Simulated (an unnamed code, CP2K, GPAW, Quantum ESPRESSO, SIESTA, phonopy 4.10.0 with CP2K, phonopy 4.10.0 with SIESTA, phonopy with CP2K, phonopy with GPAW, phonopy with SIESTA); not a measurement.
# MoS2 (P-3m1): frozen phonons in the unit cell, part 2 of 2

Wanted: relaxed cell and Γ modes of MoS2 (P-3m1), from more than one program.

GPAW 26.7.0; DFT LDA, scalar-relativistic, plane waves, GPAW PAW setups (first level; the others are named where they enter).

So far, highest optical zone-centre mode (no LO-TO term) (cm⁻¹): step 6 (force constants by phonopy, GPAW LDA (own cell)) 404.

## (8) Displaced cells, SIESTA LDA SZP

Level of this step: DFT LDA, numerical atomic orbitals (SZP), PseudoDojo norm-conserving pseudopotentials converted to PSML (SIESTA).

In this tall cell the chosen directions point almost along c, so the in-plane shifts are only some thousandths of an Å and the in-plane and shear modes carry more noise.

forces.py reads:

```python
import os
import numpy as np
from ase.io import read, write
from ase.units import Rydberg
from ase.calculators.siesta import Siesta
from ase.calculators.siesta.parameters import Species
from glob import glob

def calculator(label):
    return Siesta(label='siesta', directory=label, command='mpirun -n 2 siesta < PREFIX.fdf > PREFIX.out', xc='PW92', basis_set='SZP',
                  energy_shift=0.002 * Rydberg, mesh_cutoff=800 * Rydberg, spin='non-polarized', pseudo_path=os.path.abspath('pseudo'), symlink_pseudos=True,
                  species=[Species(symbol=e, basis_set='SZP', pseudopotential=e + '.psml') for e in ['Mo', 'S']],
                  fdf_arguments={'kgrid.MonkhorstPack': ['15 0 0 0.0', '0 15 0 0.0', '0 0 1 0.0'], 'SCF.DM.Tolerance': 1e-6, 'MaxSCFIterations': 200, 'SCF.MustConverge': True,
                                 'ElectronicTemperature': '0.1 eV', 'SCF.Mixer.Weight': 0.2, 'SCF.Mixer.History': 8, 'Diag.ParallelOverK': True,
                                 'Grid.CellSampling': ['0.5 0.5 0.0', '0.5 0.0 0.5', '0.0 0.5 0.5']})

forces = []
for name in sorted(glob('POSCAR-*')):
    atoms = read(name, format='vasp')
    atoms.calc = calculator(name.replace('POSCAR', 'disp'))
    forces.append(atoms.get_forces())
    print(name, 'energy', round(atoms.get_potential_energy(), 6), 'eV  largest force', round(float(abs(forces[-1]).max()), 5), 'eV/A', flush=True)
np.save('forces.npy', np.array(forces))
```

POSCAR reads:

```
Mo S 
 1.0000000000000000
     3.0875654160238590    0.0000000000000000    0.0000000000000000
    -1.5437827080119295    2.6739100861229312    0.0000000000000000
     0.0000000000000000    0.0000000000000000   20.0000000000000000
 Mo  S  
   1   2
Direct
  0.0000000000000000  0.0000000000000000  0.5000000000000000
  0.3333333333333333  0.6666666666666666  0.5821857000000000
  0.6666666666666666  0.3333333333333333  0.4178143000000001
```

displace.py reads:

```python
import phonopy
from phonopy.interface.calculator import read_crystal_structure, write_supercells_with_displacements

cell, info = read_crystal_structure('POSCAR', interface_mode='vasp')
ph = phonopy.Phonopy(cell, supercell_matrix=[1, 1, 1], primitive_matrix='P')
ph.generate_displacements(distance=0.03)
write_supercells_with_displacements('vasp', ph.supercell, ph.supercells_with_displacements)
ph.save('phonopy_disp.yaml')
print(len(ph.supercells_with_displacements), 'displaced supercells of', len(ph.supercell), 'atoms')
```

Started as:

```bash
> python displace.py
> python forces.py
```

Log:

```text
POSCAR-001 energy -2517.2252 eV  largest force 0.68442 eV/A
POSCAR-002 energy -2517.229991 eV  largest force 0.40436 eV/A
POSCAR-003 energy -2517.228061 eV  largest force 0.43895 eV/A
```

Numbers from this step:

* net force left over, by displaced cell: 2.60e-4, 1.80e-4, 2.00e-5 eV/Å

The largest force components lie between 0.40 and 0.68 eV/Å.

## (9) From forces to phonons, SIESTA LDA SZP

phonons.py reads:

```python
import numpy as np
import phonopy

ph = phonopy.load('phonopy_disp.yaml', produce_fc=False, is_nac=False)
f = np.load('forces.npy')
ph.forces = f - f.mean(axis=1, keepdims=True)
ph.produce_force_constants()
ph.symmetrize_force_constants()
ph.run_qpoints([[0, 0, 0]])
print('THz', np.round(ph.qpoints.frequencies[0], 3))
ph.set_irreps([0, 0, 0], degeneracy_tolerance=0.05)
ph.show_irreps()
```

Started as:

```bash
> python phonons.py
```

Log:

```text
THz [-0.    -0.     0.     7.707  7.707  8.011  8.011 11.352 12.114]

-------------------------------
  Irreducible representations
-------------------------------
q-point: [0. 0. 0.]
Point group: -3m
Point group at q-point: -3m

Original rotation matrices:

     1         2         3         4         5         6
 --------  --------  --------  --------  --------  --------
  1  0  0  -1  0  0   0 -1  0   0  1  0  -1  1  0   1 -1  0
  0  1  0   0 -1  0   1 -1  0  -1  1  0  -1  0  0   1  0  0
  0  0  1   0  0 -1   0  0  1   0  0 -1   0  0  1   0  0 -1

     7         8         9        10        11        12
 --------  --------  --------  --------  --------  --------
  0  1  0   0 -1  0   1 -1  0  -1  1  0  -1  0  0   1  0  0
  1  0  0  -1  0  0   0 -1  0   0  1  0  -1  1  0   1 -1  0
  0  0 -1   0  0  1   0  0 -1   0  0  1   0  0 -1   0  0  1

Transformation matrix:

 1.000  0.000  0.000
 0.000  1.000  0.000
 0.000  0.000  1.000

Rotation matrices after transformation matrix:

     E         i        C3        S6        C3        S6
 --------  --------  --------  --------  --------  --------
  1  0  0  -1  0  0   0 -1  0   0  1  0  -1  1  0   1 -1  0
  0  1  0   0 -1  0   1 -1  0  -1  1  0  -1  0  0   1  0  0
  0  0  1   0  0 -1   0  0  1   0  0 -1   0  0  1   0  0 -1

    C2'       sgd       C2'       sgd       C2'       sgd
 --------  --------  --------  --------  --------  --------
  0  1  0   0 -1  0   1 -1  0  -1  1  0  -1  0  0   1  0  0
  1  0  0  -1  0  0   0 -1  0   0  1  0  -1  1  0   1 -1  0
  0  0 -1   0  0  1   0  0 -1   0  0  1   0  0 -1   0  0  1

Character table:

  1 (  -0.000): Not found. Try adjusting tolerance value in IRREPS.
    ( 3,   0.0) ( 3, 180.0) ( 0,   0.0) ( 0,   0.0) ( 0,   0.0) ( 0,   0.0)
    ( 1, 180.0) ( 1,   0.0) ( 1, 180.0) ( 1,   0.0) ( 1, 180.0) ( 1,   0.0)

  4 (   7.707): Eu
    ( 2,   0.0) ( 2, 180.0) ( 1, 180.0) ( 1,   0.0) ( 1, 180.0) ( 1,   0.0)
    ( 0,   0.0) ( 0,   0.0) ( 0,   0.0) ( 0,   0.0) ( 0,   0.0) ( 0,   0.0)

  6 (   8.011): Eg
    ( 2,   0.0) ( 2,   0.0) ( 1, 180.0) ( 1, 180.0) ( 1, 180.0) ( 1, 180.0)
    ( 0,   0.0) ( 0,   0.0) ( 0,   0.0) ( 0,   0.0) ( 0,   0.0) ( 0,   0.0)

  8 (  11.352): A1g
    ( 1,   0.0) ( 1,   0.0) ( 1,   0.0) ( 1,   0.0) ( 1,   0.0) ( 1,   0.0)
    ( 1,   0.0) ( 1,   0.0) ( 1,   0.0) ( 1,   0.0) ( 1,   0.0) ( 1,   0.0)

  9 (  12.114): A2u
    ( 1,   0.0) ( 1, 180.0) ( 1,   0.0) ( 1, 180.0) ( 1,   0.0) ( 1, 180.0)
    ( 1, 180.0) ( 1,   0.0) ( 1, 180.0) ( 1,   0.0) ( 1, 180.0) ( 1,   0.0)
```

Numbers from this step:

| Item | Value |
| --- | --- |
| highest optical zone-centre mode (no LO-TO term) | 404.1 cm⁻¹ |
| lowest optical zone-centre mode | 257.1 cm⁻¹ |

No LO-TO term; unit eigenvectors of the mass-weighted matrix. Modes at Γ, with each element's share of the kinetic energy:

```
mode  frequency (cm⁻¹)  Mo %  S %
   1               0.0    60   40
   2               0.0    60   40
   3               0.0    60   40
   4             257.1    40   60
   5             257.1    40   60
   6             267.2     0  100
   7             267.2     0  100
   8             378.7     0  100
   9             404.1    40   60
```

The highest optical mode goes from 404.5 cm⁻¹ in the first level to 404.1 cm⁻¹ in the same cell.

## (10) The two compared: GPAW LDA 600 (own cell) and SIESTA LDA SZP

Modes are matched by rank at each shared wavevector, so modes of unlike symmetry can be paired where their order differs.

Worked out from the results:

```
root-mean-square difference : 6.48 cm⁻¹
largest difference          : 10.83 cm⁻¹
```

Mode numbers are those of the first run; the acoustic modes at Γ are left out. Frequencies side by side, by row:

```
q (reciprocal lattice)  mode  GPAW LDA 600 (own cell) (cm⁻¹)  SIESTA LDA SZP (cm⁻¹)
                 0 0 0     4                           246.2                  257.1
                 0 0 0     5                           246.2                  257.1
                 0 0 0     6                           268.5                  267.2
                 0 0 0     7                           268.5                  267.2
                 0 0 0     8                           374.9                  378.7
                 0 0 0     9                           404.5                  404.1
```

The largest difference on the solved modes is 10.8 cm⁻¹, 2.7 % of the first level's highest frequency, between 246 and 257 cm⁻¹ as paired by rank.

## (11) Relaxing the cell, CP2K LDA DZVP-MOLOPT-SR-GTH

A level has its own equilibrium cell, which is sought here; levels that aren't relaxed below take the first one's cell. Gaussian orbitals (DZVP-MOLOPT-SR-GTH) carry the states and a plane-wave grid the density; both limit the forces.

This step: DFT LDA, Gaussian and plane waves, DZVP-MOLOPT-SR-GTH basis, GTH pseudopotentials (CP2K 2026.2).

relax.py reads:

```python
import os
import numpy as np
from ase.io import read, write
from ase.units import Rydberg
from ase.calculators.cp2k import CP2K
from ase.constraints import FixSymmetry
from ase.optimize import BFGS
from ase.filters import FrechetCellFilter

INP = '''&FORCE_EVAL
 &DFT
  &XC
   &XC_FUNCTIONAL PADE
   &END
  &END
  &MGRID
   REL_CUTOFF 60
  &END
  &QS
   EPS_DEFAULT 1E-12
  &END
  &KPOINTS
   SCHEME MONKHORST-PACK 15 15 1
   GAMMA_CENTERED T
  &END
  &SCF
   EPS_SCF 2E-8
   SCF_GUESS ATOMIC
   ADDED_MOS 8
   &DIAGONALIZATION
   &END
   &MIXING
    METHOD BROYDEN_MIXING
    ALPHA 0.2
    NBUFFER 10
   &END
   &SMEAR
    METHOD FERMI_DIRAC
    ELECTRONIC_TEMPERATURE 1160
   &END
  &END
 &END
&END'''

def calculator(label):
    return CP2K(command='mpirun -n 2 cp2k.psmp -s', label=label, xc=None, basis_set='DZVP-MOLOPT-SR-GTH', basis_set_file='BASIS_MOLOPT',
                potential_file='GTH_POTENTIALS', pseudo_potential='GTH-PADE', cutoff=800 * Rydberg, max_scf=200,
                stress_tensor=True, print_level='MEDIUM', inp=INP)

atoms = read('POSCAR')
atoms.set_constraint(FixSymmetry(atoms, symprec=1e-3))
atoms.calc = calculator('relax')
opt = BFGS(FrechetCellFilter(atoms, mask=[1, 1, 0, 0, 0, 1]), trajectory='relax.traj')
if not opt.run(fmax=0.002, steps=80):
    raise RuntimeError('relaxation not converged')
print('cell', atoms.cell.cellpar().round(4), 'volume per atom', round(atoms.get_volume() / len(atoms), 4))
```

Edit POSCAR of step 8 so:

```diff
@@ -9,3 +9,3 @@
   0.0000000000000000  0.0000000000000000  0.5000000000000000
-  0.3333333333333333  0.6666666666666666  0.5821857000000000
-  0.6666666666666666  0.3333333333333333  0.4178143000000001
+  0.3333333333333333  0.6666666666666666  0.5799807000000000
+  0.6666666666666666  0.3333333333333333  0.4200193000000000
```

Started as:

```bash
> python relax.py
```

Log:

```text
[clock times left out]
Step          Energy          fmax
BFGS:    0    -2415.076866        0.238951
BFGS:    1    -2415.078909        0.177491
BFGS:    2    -2415.080903        0.055261
BFGS:    3    -2415.081052        0.059544
BFGS:    4    -2415.081826        0.044586
BFGS:    5    -2415.081951        0.016602
BFGS:    6    -2415.081968        0.001790
cell [  3.1124   3.1124  20.      90.      90.     120.    ] volume per atom 55.9272
```

The steps of the relaxation:

```
step  energy less that of the first step (eV)  largest force (eV/Å)  volume (Å³)
   1                                   0.0000                0.1667       165.12
   2                                  -0.0020                0.0947       165.49
   3                                  -0.0040                0.0553       166.41
   4                                  -0.0042                0.0595       166.55
   5                                  -0.0050                0.0446       167.56
   6                                  -0.0051                0.0166       167.78
   7                                  -0.0051                0.0013       167.78
```

```
cell as run  before  after  change
      a (Å)   3.088  3.112  +0.8 %
      b (Å)   3.088  3.112  +0.8 %
```

The relaxed structure:

```xyz
3
Lattice="3.1124 0.0000 0.0000 -1.5562 2.6954 0.0000 0.0000 0.0000 20.0000" Properties=species:S:1:pos:R:3
Mo    0.0000    0.0000   10.0000
S     0.0000    1.7969   11.5963
S     1.5562    0.8985    8.4037
```

Numbers from this step:

```
area per atom : 2.796 Å²
```

The free energy falls by 1.7 meV an atom, and the optimiser's largest gradient, the cell's included, ends at 0.002 eV/Å.

## (12) Forces on displaced atoms, CP2K LDA DZVP-MOLOPT-SR-GTH (own cell)

In this tall cell the chosen directions point almost along c, so the in-plane shifts are only some thousandths of an Å and the in-plane and shear modes carry more noise.

forces.py reads:

```python
import os
import numpy as np
from ase.io import read, write
from ase.units import Rydberg
from ase.calculators.cp2k import CP2K
from glob import glob

INP = '''&FORCE_EVAL
 &DFT
  &XC
   &XC_FUNCTIONAL PADE
   &END
  &END
  &MGRID
   REL_CUTOFF 60
  &END
  &QS
   EPS_DEFAULT 1E-12
  &END
  &KPOINTS
   SCHEME MONKHORST-PACK 15 15 1
   GAMMA_CENTERED T
  &END
  &SCF
   EPS_SCF 2E-8
   SCF_GUESS ATOMIC
   ADDED_MOS 8
   &DIAGONALIZATION
   &END
   &MIXING
    METHOD BROYDEN_MIXING
    ALPHA 0.2
    NBUFFER 10
   &END
   &SMEAR
    METHOD FERMI_DIRAC
    ELECTRONIC_TEMPERATURE 1160
   &END
  &END
 &END
&END'''

def calculator(label):
    return CP2K(command='mpirun -n 2 cp2k.psmp -s', label=label, xc=None, basis_set='DZVP-MOLOPT-SR-GTH', basis_set_file='BASIS_MOLOPT',
                potential_file='GTH_POTENTIALS', pseudo_potential='GTH-PADE', cutoff=800 * Rydberg, max_scf=200,
                stress_tensor=False, print_level='MEDIUM', inp=INP)

forces = []
for name in sorted(glob('POSCAR-*')):
    atoms = read(name, format='vasp')
    atoms.calc = calculator(name.replace('POSCAR', 'disp'))
    forces.append(atoms.get_forces())
    print(name, 'energy', round(atoms.get_potential_energy(), 6), 'eV  largest force', round(float(abs(forces[-1]).max()), 5), 'eV/A', flush=True)
    atoms.calc.close()
np.save('forces.npy', np.array(forces))
```

POSCAR reads:

```
Mo S 
 1.0000000000000000
     3.1123737556172903    0.0000000000000000    0.0000000000000000
    -1.5561868778086454    2.6953947384365540    0.0000000000000000
     0.0000000000000000    0.0000000000000000   20.0000000000000000
 Mo  S  
   1   2
Direct
  0.0000000000000000  0.0000000000000000  0.5000000000000000
  0.3333333333333333  0.6666666666666666  0.5798133000000000
  0.6666666666666665  0.3333333333333333  0.4201867000000000
```

displace.py is that of step 8.

Started as:

```bash
> python displace.py
> python forces.py
```

Log:

```text
POSCAR-001 energy -2415.071515 eV  largest force 0.69898 eV/A
POSCAR-002 energy -2415.075842 eV  largest force 0.40299 eV/A
POSCAR-003 energy -2415.075626 eV  largest force 0.429 eV/A
```

Worked out from the results:

- net force left over, by displaced cell: 1.00e-5, 0, 0 eV/Å

The largest force components lie between 0.40 and 0.70 eV/Å.

## (13) From forces to phonons, CP2K LDA DZVP-MOLOPT-SR-GTH (own cell)

phonons.py is that of step 9.

Started as:

```bash
> python phonons.py
```

Log:

```text
THz [-0.    -0.     0.     7.283  7.283  8.092  8.092 11.137 12.245]

-------------------------------
  Irreducible representations
-------------------------------
q-point: [0. 0. 0.]
Point group: -3m
Point group at q-point: -3m

Original rotation matrices:

     1         2         3         4         5         6
 --------  --------  --------  --------  --------  --------
  1  0  0  -1  0  0   0 -1  0   0  1  0  -1  1  0   1 -1  0
  0  1  0   0 -1  0   1 -1  0  -1  1  0  -1  0  0   1  0  0
  0  0  1   0  0 -1   0  0  1   0  0 -1   0  0  1   0  0 -1

     7         8         9        10        11        12
 --------  --------  --------  --------  --------  --------
[...]
Transformation matrix:

 1.000 -0.000  0.000
 0.000  1.000  0.000
 0.000  0.000  1.000

Rotation matrices after transformation matrix:

     E         i        C3        S6        C3        S6
 --------  --------  --------  --------  --------  --------
[...]
C2'       sgd       C2'       sgd       C2'       sgd
 --------  --------  --------  --------  --------  --------
[...]
1  0  0  -1  0  0   0 -1  0   0  1  0  -1  1  0   1 -1  0
  0  0 -1   0  0  1   0  0 -1   0  0  1   0  0 -1   0  0  1

Character table:

  1 (   0.000): Not found. Try adjusting tolerance value in IRREPS.
    ( 3,   0.0) ( 3, 180.0) ( 0,   0.0) ( 0,   0.0) ( 0,   0.0) ( 0,   0.0)
    ( 1, 180.0) ( 1,   0.0) ( 1, 180.0) ( 1,   0.0) ( 1, 180.0) ( 1,   0.0)

  4 (   7.283): Eu
    ( 2,   0.0) ( 2, 180.0) ( 1, 180.0) ( 1,   0.0) ( 1, 180.0) ( 1,   0.0)
[...]
6 (   8.092): Eg
[...]
8 (  11.137): A1g
[...]
9 (  12.245): A2u
    ( 1,   0.0) ( 1, 180.0) ( 1,   0.0) ( 1, 180.0) ( 1,   0.0) ( 1, 180.0)
    ( 1, 180.0) ( 1,   0.0) ( 1, 180.0) ( 1,   0.0) ( 1, 180.0) ( 1,   0.0)
```

Worked out from the results:

```yaml
highest_optical_zone_centre_mode_no_lo_to_term: 408.4 cm⁻¹
lowest_optical_zone_centre_mode: 242.9 cm⁻¹
```

No LO-TO term; unit eigenvectors of the mass-weighted matrix. The modes at Γ (shares of kinetic energy by element, %):

```
mode  frequency (cm⁻¹)  Mo %  S %
   1               0.0    60   40
   2               0.0    60   40
   3               0.0    60   40
   4             242.9    40   60
   5             242.9    40   60
   6             269.9     0  100
   7             269.9     0  100
   8             371.5     0  100
   9             408.4    40   60
```

The highest optical mode goes from 404 cm⁻¹ in the first level to 408 cm⁻¹, in a cell 1.6 % larger.

## (14) Side by side: GPAW LDA 600 (own cell) and CP2K LDA DZVP-MOLOPT-SR-GTH 800 (own cell)

Modes are paired by rank here, not by symmetry.

Numbers from this step:

* root-mean-square difference: 2.99 cm⁻¹
* largest difference: 3.96 cm⁻¹

Mode numbers are those of the first run; the acoustic modes at Γ are left out. Frequencies side by side, by row:

```
q (reciprocal lattice)  mode  GPAW LDA 600 (own cell) (cm⁻¹)  CP2K LDA DZVP-MOLOPT-SR-GTH 800 (own cell) (cm⁻¹)
                 0 0 0     4                           246.2                                              242.9
                 0 0 0     5                           246.2                                              242.9
                 0 0 0     6                           268.5                                              269.9
                 0 0 0     7                           268.5                                              269.9
                 0 0 0     8                           374.9                                              371.5
                 0 0 0     9                           404.5                                              408.4
```

The largest difference on the solved modes is 4.0 cm⁻¹, 0.98 % of the first level's highest frequency, between 404 and 408 cm⁻¹ as paired by rank.

## (15) The ladder

Results are set side by side.

Optical modes at the zone centre, no LO-TO term. Levels:

```
                                     level  volume (Å³/atom)  highest (cm⁻¹)  median (cm⁻¹)  lowest optical (cm⁻¹)  imaginary modes
                   GPAW LDA 600 (own cell)             55.04           404.5          268.5                  246.2                0
                            SIESTA LDA SZP             55.04           404.1          267.2                  257.1                0
CP2K LDA DZVP-MOLOPT-SR-GTH 800 (own cell)             55.93           408.4          269.9                  242.9                0
```

The highest mode spans 404.1 to 408.4 cm⁻¹ over the rows.

## (16) Outcome

```
space group after relaxation                                                : P-3m1
highest and lowest optical mode, GPAW LDA 600 (own cell)                    : 404 and 246 cm⁻¹
highest and lowest optical mode, SIESTA LDA SZP                             : 404 and 257 cm⁻¹
highest and lowest optical mode, CP2K LDA DZVP-MOLOPT-SR-GTH 800 (own cell) : 408 and 243 cm⁻¹
highest optical zone-centre mode (no LO-TO term) (first level)              : 404.5 cm⁻¹
```

What this shows: With GPAW LDA the optical modes of MoS2 at the zone centre run from 246 to 404 cm⁻¹, so it is stable at Γ. In the first level's cell, SIESTA LDA SZP misses GPAW LDA 600 by 1.6 % of its highest frequency (root mean square). Each in its own relaxed cell, CP2K LDA DZVP-MOLOPT-SR-GTH 800 misses GPAW LDA 600 by 0.74 % of its highest frequency (root mean square). SIESTA LDA SZP and CP2K LDA DZVP-MOLOPT-SR-GTH 800 (own cell) stand 2.2 % apart by the same measure. Where modes are paired by rank, a crossing of modes can hide larger changes than these shares show. No phonons were obtained from Quantum ESPRESSO LDA. No row of the table has an imaginary mode at the zone centre; other wavevectors were not solved. These are harmonic frequencies at zero temperature: anharmonic shifts and linewidths and thermal expansion are left out. The sheet is repeated along c with vacuum between and no cut of the Coulomb interaction. In a metal the frequencies hang on the k mesh and the smearing, most of all near Kohn anomalies. The unnamed code's run uses PAW files made for PBE under another functional. The sheet was typed on a prototype. The electrons are smeared by 0.0999611 and 0.1 eV in the forces, which acts like an electron temperature; in a metal or semimetal, modes can move by several per cent with it and with the k mesh.

[Host names and launcher messages were left out of these logs when they were recorded.]

[Logs are printed without paths, hosts, clocks, repeated set-up lines and the standing remarks that a program may print on its own settings, such as how far it seeks lower states.]

[Hosts, paths, dates, database ids (printed as entryN), source tags and the programs' standing remarks are cut or masked in the printed files.]

[This study's Quantum ESPRESSO runs used version 7.5.]
